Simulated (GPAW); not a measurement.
Two runs on PtSeS (1T multilayer).

The cell holds 6 atoms: 2 Pt, 2 S and 2 Se. Cell: a = 3.617 Å, b = 3.617 Å, c = 19.200 Å, α = 90.0°, β = 90.0°, γ = 120.0°. It derives from PtSeS. Vacuum lies along c.

```xyz
6
Lattice="3.6170 0.0000 0.0000 -1.8085 3.1324 0.0000 0.0000 0.0000 19.2000" Properties=species:S:1:pos:R:3
Pt    0.0000    0.0000    7.2916
S     0.0000    2.0883    8.4570
Se    1.8085    1.0441    5.9709
Pt    0.0000    0.0000   11.9960
S     0.0000    2.0883   13.1757
Se    1.8085    1.0441   10.7078
```

The structure was relaxed with LDA. The runs that relaxed it are not among those shown. Spin-orbit coupling is left out unless a run names it.

The first (GPAW, one-shot HSE06 on LDA, PAW, 9×9×1 mesh, static) moved the gap on the mesh from 0.27 eV to 0.83 eV.

Q: What gap does the second give (GPAW, one-shot PBE0 on LDA, PAW, 9×9×1 mesh, static)?

1.40 eV, that is +0.56 eV from the first. A hybrid holds a fixed share of exchange, and no screening is computed.

Measured cost of this study's runs, whether or not they are used above (GPAW, PtSeS, 6 atoms, cutoff 450 eV):

| run | level | k-mesh | hardware | wall time |
| --- | --- | --- | --- | --- |
| SCF | LDA | 12×12×1 | 8 MPI ranks of Arm Neoverse V1, shared host | 39 s |
| hybrid levels | HSE06 on LDA | 9×9×1 | 8 MPI ranks of Arm Neoverse V1, overloaded host | 47 s |
| hybrid levels | PBE0 on LDA | 9×9×1 | 8 MPI ranks of Arm Neoverse V1, shared host | 19 s |

Each time is that of one step. Some steps read the files of earlier runs, which need not all be listed here.

[Paths, hosts, dates, memory and timing lines, banners, echoed tables and standing remarks are left out of the program output.]

[Logs are printed without paths, hosts, clocks, repeated set-up lines and the standing remarks that a program may print on its own settings, such as how far it seeks lower states.]

[Runs of the session that timed out or met a known fault of the program may be left out.]

[Hosts, paths, dates, database ids (printed as entryN), source tags and the programs' standing remarks are cut or masked in the printed files.]
